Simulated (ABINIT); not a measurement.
## CsH3Pb (Pm-3m): from the cell to the phonon bands

How does CsH3Pb (Pm-3m) vibrate, and is this structure a minimum?

Method: DFT PBE, scalar-relativistic, plane waves, PseudoDojo norm-conserving pseudopotentials, in ABINIT 10.8.3.

The structure was built from a prototype and need not be the compound's stable phase.

In doubt: a PseudoDojo file used here is known to give poor structures and forces, so the values of those runs are not to be relied on.

**1. Set-up**

It takes space group Pm-3m (No. 221, cubic). Conventional cell: a = 5.025 Å, b = 5.025 Å, c = 5.025 Å, α = 90.00°, β = 90.00°, γ = 90.00°. Nearest to Cs lie 12 H at 3.55 Å. Pb has 6 H at 2.51 Å nearest. H has 2 Pb at 2.51 Å and 8 H at 3.55 Å and 4 Cs at 3.55 Å nearest. Farther neighbours are not listed.

**2. A probe with smearing**

A first run with smearing and empty bands tells whether the crystal has a gap, which decides between fixed occupations and smearing later on.

Contents of probe.abi:

```
# ground state
tolvrs 1.0d-08
prtden 1
prtwf 1

# basis, mesh and filling
ecut 32.0
ngkpt 4 4 4
nshiftk 1
shiftk 0.0 0.0 0.0
istwfk *1
occopt 7
tsmear 0.005
nband 20
nstep 100
diemac 9.0
prtebands 0
prtgsr 0
useylm 1

# cell and atoms
acell 3*1.0 Angstrom
rprim 
    5.0246 0.0 0.0
    0.0 5.0246 0.0
    0.0 0.0 5.0246
ntypat 3
znucl 55 82 1
natom 5
typat 1 2 3 3 3
xred 
    0.0 0.0 0.0
    0.5 0.5 0.5
    0.5 0.5 0.0
    0.5 0.0 0.5
    0.0 0.5 0.5
pp_dirpath "./pseudo"
pseudos "Cs.upf, Pb.upf, H.upf"
```

Launch:

```bash
OMP_NUM_THREADS=1 mpirun -n 4 abinit probe.abi > probe.log
```

Numbers of over 12 decimals in the logs are rounded to 6 here.

probe.abo, the main output file:

```text
[banners, grids, parts of the stress and lines that vanish by symmetry left out]
- input  file    -> probe.abi
- output file    -> probe.abo
- root for input  files -> probei
[...]
Symmetries : space group Pm -3 m (#221); Bravais cP (primitive cubic)
[...]
mpw =        7441          nfft =      125000          nkpt =          10
[...]
== DATASET  1 ==================================================================
[...]
cutoff_energies: {ecut:  32.0, pawecutdg:  -1.0, }
[...]
ETOT  1  -95.242144661889    -9.524E+01 1.932E-01 1.706E+02
 ETOT  2  -95.473384011636    -2.312E-01 2.786E-03 2.034E+01
 ETOT  3  -95.476806465937    -3.422E-03 4.472E-04 2.821E+00
 ETOT  4  -95.476929148166    -1.227E-04 4.056E-04 4.682E-02
 ETOT  5  -95.476933753847    -4.606E-06 1.893E-04 7.903E-03
[...]
ETOT 10  -95.476934611768    -9.685E-11 3.796E-04 2.083E-08
 ETOT 11  -95.476934611783    -1.562E-11 1.162E-04 6.111E-10
 At SCF step   11       vres2   =  6.11E-10 < tolvrs=  1.00E-08 =>converged.
[...]
sigma(1 1)=  9.13779996E-05  sigma(3 2)=  0.00000000E+00
  sigma(2 2)=  9.13779996E-05  sigma(3 1)=  0.00000000E+00
  sigma(3 3)=  9.13779996E-05  sigma(2 1)=  0.00000000E+00
[...]
convergence: {deltae: -1.562E-11, res2:  6.111E-10, residm:  1.162E-04, diffor: null, }
etotal    :  -9.54769346E+01
[...]
sigma(1 1)=  9.13779996E-05  sigma(3 2)=  0.00000000E+00
  sigma(2 2)=  9.13779996E-05  sigma(3 1)=  0.00000000E+00
  sigma(3 3)=  9.13779996E-05  sigma(2 1)=  0.00000000E+00
[...]
- sigma(1 1)=  2.68843357E+00  sigma(3 2)=  0.00000000E+00
- sigma(2 2)=  2.68843357E+00  sigma(3 1)=  0.00000000E+00
- sigma(3 3)=  2.68843357E+00  sigma(2 1)=  0.00000000E+00
[...]
fcart     -0.0000000000E+00 -0.0000000000E+00 -0.0000000000E+00
           strten      9.1377999607E-05  9.1377999607E-05  9.1377999607E-05
================================================================================

[key lines of the parts left out:]
pressure_GPa:  -2.6884E+00
```

It took 64 s on 4 MPI ranks of Intel Xeon at 2.50GHz (Skylake/Cascade Lake), shared host; 3.3 min of CPU time.

Numbers from this step:

- volume per atom: 25.37 Å³
- pressure: -2.688 GPa
- gap on the k-mesh: 0.9451 eV

A gap of 0.95 eV opens on this mesh, so the crystal is taken as an insulator; the printed pressure holds the stress of the finite basis too.

**3. Rough relaxation**

The typed start is rough, so a first relaxation with smearing and loose thresholds takes it towards rest cheaply.

Contents of prerelax.abi:

```
# relaxation
ionmov 2
optcell 2
dilatmx 1.15
chkdilatmx 0
ntime 40
tolmxf 3.0d-04
tolvrs 1.0d-10
prtwf 0
prtden 0
chksymtnons 0

# basis, mesh and filling
ecut 32.0
ecutsm 3.0
ngkpt 4 4 4
nshiftk 1
shiftk 0.0 0.0 0.0
istwfk *1
occopt 7
tsmear 0.005
nband 20
nstep 100
diemac 9.0
prtebands 0
prtgsr 0
useylm 1

# cell and atoms
acell 3*1.0 Angstrom
rprim 
    5.0246 0.0 0.0
    0.0 5.0246 0.0
    0.0 0.0 5.0246
ntypat 3
znucl 55 82 1
natom 5
typat 1 2 3 3 3
xred 
    0.0 0.0 0.0
    0.5 0.5 0.5
    0.5 0.5 0.0
    0.5 0.0 0.5
    0.0 0.5 0.5
pp_dirpath "./pseudo"
pseudos "Cs.upf, Pb.upf, H.upf"
```

Launch:

```bash
OMP_NUM_THREADS=1 mpirun -n 4 abinit prerelax.abi > prerelax.log
```

prerelax.abo, the main output file:

```text
[banners, grids, parts of the stress and lines that vanish by symmetry left out]
- input  file    -> prerelax.abi
- output file    -> prerelax.abo
- root for input  files -> prerelaxi
[...]
Symmetries : space group Pm -3 m (#221); Bravais cP (primitive cubic)
[...]
mpw =       11316          nfft =      216000          nkpt =          10
[...]
== DATASET  1 ==================================================================
[...]
cutoff_energies: {ecut:  32.0, pawecutdg:  -1.0, }
[...]
ETOT  1  -95.196173321663    -9.520E+01 2.229E-01 3.261E+02
 ETOT  2  -95.471948888303    -2.758E-01 4.469E-03 5.173E+01
 ETOT  3  -95.476703897695    -4.755E-03 9.579E-04 5.817E+00
 ETOT  4  -95.476847647459    -1.437E-04 9.328E-04 2.260E-01
 ETOT  5  -95.476861882211    -1.423E-05 1.786E-04 9.103E-03
[...]
At SCF step   13       vres2   =  3.52E-11 < tolvrs=  1.00E-10 =>converged.
[...]
ETOT 12  -95.483430316145     3.524E-12 5.231E-08 3.836E-12
 At SCF step   12       vres2   =  3.84E-12 < tolvrs=  1.00E-10 =>converged.
[...]
sigma(1 1)=  1.71676066E-06  sigma(3 2)=  0.00000000E+00
  sigma(2 2)=  1.71676066E-06  sigma(3 1)=  0.00000000E+00
  sigma(3 3)=  1.71676066E-06  sigma(2 1)=  0.00000000E+00
[...]
convergence: {deltae:  3.524E-12, res2:  3.836E-12, residm:  5.231E-08, diffor: null, }
etotal    :  -9.54834303E+01
[...]
At Broyd/MD step   4, gradients are converged :
[...]
sigma(1 1)=  1.71676066E-06  sigma(3 2)=  0.00000000E+00
  sigma(2 2)=  1.71676066E-06  sigma(3 1)=  0.00000000E+00
  sigma(3 3)=  1.71676066E-06  sigma(2 1)=  0.00000000E+00
[...]
- sigma(1 1)=  5.05088425E-02  sigma(3 2)=  0.00000000E+00
- sigma(2 2)=  5.05088425E-02  sigma(3 1)=  0.00000000E+00
- sigma(3 3)=  5.05088425E-02  sigma(2 1)=  0.00000000E+00
[...]
fcart     -0.0000000000E+00 -0.0000000000E+00 -0.0000000000E+00
           strten      1.7167606641E-06  1.7167606641E-06  1.7167606641E-06
================================================================================

[key lines of the parts left out:]
pressure_GPa:  -5.0509E-02
Total energy (etotal) [Ha]= -9.54834303161452E+01
```

It took 6.9 min on 4 MPI ranks; 22 min of CPU time.

Step by step:

```tsv
step	energy less that of the first step (eV)	largest force (eV/Å)	volume (Å³)
1	0.0000	0.0000	126.85
2	-0.0168	0.0000	125.83
3	-0.1710	0.0000	104.37
4	-0.1787	0.0000	108.14
```

```tsv
conventional cell, symmetrised	before	after	change
a (Å)	5.025	4.764	-5.2 %
b (Å)	5.025	4.764	-5.2 %
c (Å)	5.025	4.764	-5.2 %
volume (Å³/atom)	25.37	21.63	-14.8 %
```

Final coordinates:

```xyz
5
Lattice="4.7642 0.0000 0.0000 0.0000 4.7642 0.0000 0.0000 0.0000 4.7642" Properties=species:S:1:pos:R:3 pbc="T T T"
Cs    0.0000    0.0000    0.0000
Pb    2.3821    2.3821    2.3821
H     2.3821    2.3821    0.0000
H     2.3821    0.0000    2.3821
H     0.0000    2.3821    2.3821
```

Numbers from this step:

* volume per atom: 21.63 Å³
* pressure: -0.05051 GPa
* gap on the k-mesh: 0.3502 eV

The volume changes by -14.8 % in this run and stands -14.8 % from the first cell.

**4. Rough relaxation**

The cell changed much, so the rough relaxation is repeated on a basis made for the new cell.

prerelax.abi, as its differences from that of step 3:

```diff
@@ -31,5 +31,5 @@
 rprim 
-    5.0246 0.0 0.0
-    0.0 5.0246 0.0
-    0.0 0.0 5.0246
+    4.764233039 0.0 0.0
+    0.0 4.764233039 0.0
+    0.0 0.0 4.764233039
 ntypat 3
```

prerelax.abo, the main output file:

```text
[banners, grids, parts of the stress and lines that vanish by symmetry left out]
- input  file    -> prerelax.abi
- output file    -> prerelax.abo
- root for input  files -> prerelaxi
[...]
Symmetries : space group Pm -3 m (#221); Bravais cP (primitive cubic)
[...]
mpw =        9633          nfft =      157464          nkpt =          10
[...]
== DATASET  1 ==================================================================
[...]
cutoff_energies: {ecut:  32.0, pawecutdg:  -1.0, }
[...]
ETOT  1  -95.331948345209    -9.533E+01 1.117E-01 2.272E+02
 ETOT  2  -95.481311320392    -1.494E-01 3.572E-03 1.414E+01
 ETOT  3  -95.483355082955    -2.044E-03 4.629E-04 1.844E+00
 ETOT  4  -95.483428253212    -7.317E-05 5.536E-04 1.371E-02
 ETOT  5  -95.483429977903    -1.725E-06 6.856E-05 2.876E-03
[...]
ETOT 11  -95.483430320153    -1.258E-11 2.167E-05 1.894E-10
 ETOT 12  -95.483430320156    -2.899E-12 6.602E-05 8.909E-11
 At SCF step   12       vres2   =  8.91E-11 < tolvrs=  1.00E-10 =>converged.
[...]
sigma(1 1)=  1.71661501E-06  sigma(3 2)=  0.00000000E+00
  sigma(2 2)=  1.71661501E-06  sigma(3 1)=  0.00000000E+00
  sigma(3 3)=  1.71661501E-06  sigma(2 1)=  0.00000000E+00
[...]
convergence: {deltae: -2.899E-12, res2:  8.909E-11, residm:  6.602E-05, diffor: null, }
etotal    :  -9.54834303E+01
[...]
At Broyd/MD step   1, gradients are converged :
[...]
sigma(1 1)=  1.71661501E-06  sigma(3 2)=  0.00000000E+00
  sigma(2 2)=  1.71661501E-06  sigma(3 1)=  0.00000000E+00
  sigma(3 3)=  1.71661501E-06  sigma(2 1)=  0.00000000E+00
[...]
- sigma(1 1)=  5.05045572E-02  sigma(3 2)=  0.00000000E+00
- sigma(2 2)=  5.05045572E-02  sigma(3 1)=  0.00000000E+00
- sigma(3 3)=  5.05045572E-02  sigma(2 1)=  0.00000000E+00
[...]
fcart     -0.0000000000E+00 -0.0000000000E+00 -0.0000000000E+00
           strten      1.7166150078E-06  1.7166150078E-06  1.7166150078E-06
================================================================================

[key lines of the parts left out:]
pressure_GPa:  -5.0505E-02
Total energy (etotal) [Ha]= -9.54834303201562E+01
```

Wall time 86 s (4 MPI ranks); 5.1 min of CPU time.

Little changed from the start: no atom moved by 0.005 Å and no cell edge by 0.1 %.

Read from the output:

- pressure: -0.05050 GPa

The volume changes by +0.0 % in this run and stands -14.8 % from the first cell.

**5. Relaxation**

The harmonic expansion needs vanishing forces, and a free crystal bears no stress, so cell and atoms are brought to rest. Stress is more sensitive to the basis than forces are: the last 3 Ha under the cutoff are smoothed with ecutsm, and the cutoff is raised above that of the later runs.

Contents of relax.abi:

```
# relaxation
ionmov 2
optcell 2
dilatmx 1.08
ntime 40
tolmxf 1.0d-05
tolvrs 1.0d-14
prtwf 0
prtden 0
chksymtnons 0

# basis, mesh and filling
ecut 40.0
ecutsm 3.0
ngkpt 4 4 4
nshiftk 1
shiftk 0.0 0.0 0.0
istwfk *1
occopt 1
nband 13
nstep 100
diemac 9.0
prtebands 0
prtgsr 0
useylm 1

# cell and atoms
acell 3*1.0 Angstrom
rprim 
    4.764233042 0.0 0.0
    0.0 4.764233042 0.0
    0.0 0.0 4.764233042
ntypat 3
znucl 55 82 1
natom 5
typat 1 2 3 3 3
xred 
    0.0 0.0 0.0
    0.5 0.5 0.5
    0.5 0.5 0.0
    0.5 0.0 0.5
    0.0 0.5 0.5
pp_dirpath "./pseudo"
pseudos "Cs.upf, Pb.upf, H.upf"
```

Launch:

```bash
OMP_NUM_THREADS=1 mpirun -n 4 abinit relax.abi > relax.log
```

relax.abo, the main output file:

```text
[banners, grids, parts of the stress and lines that vanish by symmetry left out]
- input  file    -> relax.abi
- output file    -> relax.abo
- root for input  files -> relaxi
[...]
Symmetries : space group Pm -3 m (#221); Bravais cP (primitive cubic)
[...]
mpw =       11176          nfft =      216000          nkpt =          10
[...]
== DATASET  1 ==================================================================
[...]
cutoff_energies: {ecut:  40.0, pawecutdg:  -1.0, }
[...]
ETOT  1  -94.510517096795    -9.451E+01 4.749E-01 6.788E+02
 ETOT  2  -95.442643626602    -9.321E-01 1.285E-02 5.991E+02
 ETOT  3  -95.477390221414    -3.475E-02 7.872E-04 1.154E+02
 ETOT  4  -95.482531501667    -5.141E-03 1.714E-03 5.610E+00
 ETOT  5  -95.483214103716    -6.826E-04 5.759E-04 3.519E-02
[...]
At SCF step   28       vres2   =  2.12E-15 < tolvrs=  1.00E-14 =>converged.
[...]
sigma(1 1)=  1.11252713E-06  sigma(3 2)=  0.00000000E+00
  sigma(2 2)=  1.11252713E-06  sigma(3 1)=  0.00000000E+00
  sigma(3 3)=  1.11252713E-06  sigma(2 1)=  0.00000000E+00
[...]
convergence: {deltae:  2.842E-13, res2:  2.124E-15, residm:  3.440E-14, diffor: null, }
etotal    :  -9.54836190E+01
[...]
ETOT  1  -95.483618919194    -9.548E+01 4.296E-12 2.390E-03
[...]
At SCF step   11       vres2   =  1.85E-15 < tolvrs=  1.00E-14 =>converged.
[...]
sigma(1 1)=  1.03571486E-06  sigma(3 2)=  0.00000000E+00
  sigma(2 2)=  1.03571486E-06  sigma(3 1)=  0.00000000E+00
  sigma(3 3)=  1.03571486E-06  sigma(2 1)=  0.00000000E+00
[...]
convergence: {deltae:  1.020E-11, res2:  1.848E-15, residm:  4.757E-18, diffor: null, }
etotal    :  -9.54836190E+01
[...]
ETOT  1  -95.483598846134    -9.548E+01 1.039E-07 4.330E-01
[...]
ETOT 13  -95.483619541154     9.521E-13 1.969E-17 8.614E-14
 ETOT 14  -95.483619541155    -1.819E-12 3.748E-18 9.696E-15
 At SCF step   14       vres2   =  9.70E-15 < tolvrs=  1.00E-14 =>converged.
[...]
sigma(1 1)= -1.70214973E-09  sigma(3 2)=  0.00000000E+00
  sigma(2 2)= -1.70214973E-09  sigma(3 1)=  0.00000000E+00
  sigma(3 3)= -1.70214973E-09  sigma(2 1)=  0.00000000E+00
[...]
convergence: {deltae: -1.819E-12, res2:  9.696E-15, residm:  3.748E-18, diffor: null, }
etotal    :  -9.54836195E+01
[...]
At Broyd/MD step   3, gradients are converged :
[...]
sigma(1 1)= -1.70214973E-09  sigma(3 2)=  0.00000000E+00
  sigma(2 2)= -1.70214973E-09  sigma(3 1)=  0.00000000E+00
  sigma(3 3)= -1.70214973E-09  sigma(2 1)=  0.00000000E+00
[...]
- sigma(1 1)= -5.00789739E-05  sigma(3 2)=  0.00000000E+00
- sigma(2 2)= -5.00789739E-05  sigma(3 1)=  0.00000000E+00
- sigma(3 3)= -5.00789741E-05  sigma(2 1)=  0.00000000E+00
[...]
fcart     -0.0000000000E+00 -0.0000000000E+00 -0.0000000000E+00
           strten     -1.7021497259E-09 -1.7021497259E-09 -1.7021497319E-09
================================================================================

[key lines of the parts left out:]
pressure_GPa:   5.0079E-05
Total energy (etotal) [Ha]= -9.54836195411555E+01
```

The job ended after 4 min (4 MPI ranks).

Little changed from the start: no atom moved by 0.005 Å and no cell edge by 0.1 %.

Read from the output:

| Quantity | Value |
| --- | --- |
| volume per atom | 21.60 Å³ |
| pressure | 5.01e-5 GPa |

The volume changes by -0.1 % in this run and stands -14.9 % from the first cell.

**6. Ground state**

The response is built on these wavefunctions, so the potential is converged far more tightly than an energy would need.

Contents of gs.abi:

```
# ground state
tolvrs 1.0d-16
prtden 1
prtwf 1

# basis, mesh and filling
ecut 32.0
ngkpt 4 4 4
nshiftk 1
shiftk 0.0 0.0 0.0
istwfk *1
occopt 1
nband 13
nstep 100
diemac 9.0
prtebands 0
prtgsr 0
useylm 1

# cell and atoms
acell 3*1.0 Angstrom
rprim 
    4.761933092 0.0 0.0
    0.0 4.761933092 0.0
    0.0 0.0 4.761933092
ntypat 3
znucl 55 82 1
natom 5
typat 1 2 3 3 3
xred 
    0.0 0.0 0.0
    0.5 0.5 0.5
    0.5 0.5 0.0
    0.5 0.0 0.5
    0.0 0.5 0.5
pp_dirpath "./pseudo"
pseudos "Cs.upf, Pb.upf, H.upf"
```

Launch:

```bash
OMP_NUM_THREADS=1 mpirun -n 4 abinit gs.abi > gs.log
```

gs.abo, the main output file:

```text
[banners, grids, parts of the stress and lines that vanish by symmetry left out]
- input  file    -> gs.abi
- output file    -> gs.abo
- root for input  files -> gsi
[...]
Symmetries : space group Pm -3 m (#221); Bravais cP (primitive cubic)
[...]
mpw =        6382          nfft =      110592          nkpt =          10
[...]
== DATASET  1 ==================================================================
[...]
cutoff_energies: {ecut:  32.0, pawecutdg:  -1.0, }
[...]
ETOT  1  -94.329250713219    -9.433E+01 4.079E-01 4.473E+02
 ETOT  2  -95.415953726954    -1.087E+00 1.052E-02 4.418E+02
 ETOT  3  -95.474933805823    -5.898E-02 8.031E-03 9.137E+01
 ETOT  4  -95.482622229490    -7.688E-03 2.297E-04 9.739E+00
 ETOT  5  -95.482683983205    -6.175E-05 7.521E-05 8.222E+00
[...]
ETOT 29  -95.483499368060     7.105E-13 2.862E-16 1.060E-14
 ETOT 30  -95.483499368067    -7.290E-12 1.764E-17 9.051E-17
 At SCF step   30       vres2   =  9.05E-17 < tolvrs=  1.00E-16 =>converged.
[...]
sigma(1 1)=  1.22414101E-06  sigma(3 2)=  0.00000000E+00
  sigma(2 2)=  1.22414101E-06  sigma(3 1)=  0.00000000E+00
  sigma(3 3)=  1.22414101E-06  sigma(2 1)=  0.00000000E+00
[...]
convergence: {deltae: -7.290E-12, res2:  9.051E-17, residm:  1.764E-17, diffor: null, }
etotal    :  -9.54834994E+01
[...]
sigma(1 1)=  1.22414101E-06  sigma(3 2)=  0.00000000E+00
  sigma(2 2)=  1.22414101E-06  sigma(3 1)=  0.00000000E+00
  sigma(3 3)=  1.22414101E-06  sigma(2 1)=  0.00000000E+00
[...]
- sigma(1 1)=  3.60154718E-02  sigma(3 2)=  0.00000000E+00
- sigma(2 2)=  3.60154718E-02  sigma(3 1)=  0.00000000E+00
- sigma(3 3)=  3.60154718E-02  sigma(2 1)=  0.00000000E+00
[...]
fcart     -0.0000000000E+00 -0.0000000000E+00 -0.0000000000E+00
           strten      1.2241410062E-06  1.2241410062E-06  1.2241410062E-06
================================================================================

[key lines of the parts left out:]
pressure_GPa:  -3.6015E-02
```

Wall time 74 s (4 MPI ranks).

Read from the output:

```
pressure : -0.03602 GPa
```

The cell stands at -0.036 GPa, close enough for phonons.

**7. The gap at rest**

Empty bands on the ground state's density check that the gap assumed so far is there in this cell.

Contents of gap.abi:

```
# empty bands on the ground state's density
iscf -2
getden_filepath "gso_DEN"
tolwfr 1.0d-12
nbdbuf 2
prtwf 0

# basis, mesh and filling
ecut 32.0
ngkpt 4 4 4
nshiftk 1
shiftk 0.0 0.0 0.0
istwfk *1
occopt 1
nband 17
nstep 100
diemac 9.0
prtebands 0
prtgsr 0
useylm 1

# cell and atoms
acell 3*1.0 Angstrom
rprim 
    4.761933092 0.0 0.0
    0.0 4.761933092 0.0
    0.0 0.0 4.761933092
ntypat 3
znucl 55 82 1
natom 5
typat 1 2 3 3 3
xred 
    0.0 0.0 0.0
    0.5 0.5 0.5
    0.5 0.5 0.0
    0.5 0.0 0.5
    0.0 0.5 0.5
pp_dirpath "./pseudo"
pseudos "Cs.upf, Pb.upf, H.upf"
```

Launch:

```bash
OMP_NUM_THREADS=1 mpirun -n 4 abinit gap.abi > gap.log
```

gap.abo, the main output file:

```text
[banners, grids, parts of the stress and lines that vanish by symmetry left out]
- input  file    -> gap.abi
- output file    -> gap.abo
- root for input  files -> gapi
[...]
Symmetries : space group Pm -3 m (#221); Bravais cP (primitive cubic)
[...]
mpw =        6382          nfft =      110592          nkpt =          10
[...]
== DATASET  1 ==================================================================
[...]
cutoff_energies: {ecut:  32.0, pawecutdg:  -1.0, }
[...]
-outvars: echo values of variables after computation
            acell      1.8897261259E+00  1.8897261259E+00  1.8897261259E+00 Bohr
================================================================================
```

Elapsed: 33 s, on 4 MPI ranks.

This step gave:

| Property | Result |
| --- | --- |
| gap on the k-mesh | 0.3429 eV |

In this cell the gap on the mesh is 0.34 eV, indirect (smallest direct 0.42 eV), so fixed occupations hold.

(Part 1 of 4 ends here.)

[Host names and launcher messages were left out of these logs when they were recorded.]

[Logs are printed without paths, hosts, clocks, repeated set-up lines and the standing remarks that a program may print on its own settings, such as how far it seeks lower states.]

[Hosts, paths, dates, database ids (printed as entryN), source tags and the programs' standing remarks are cut or masked in the printed files.]
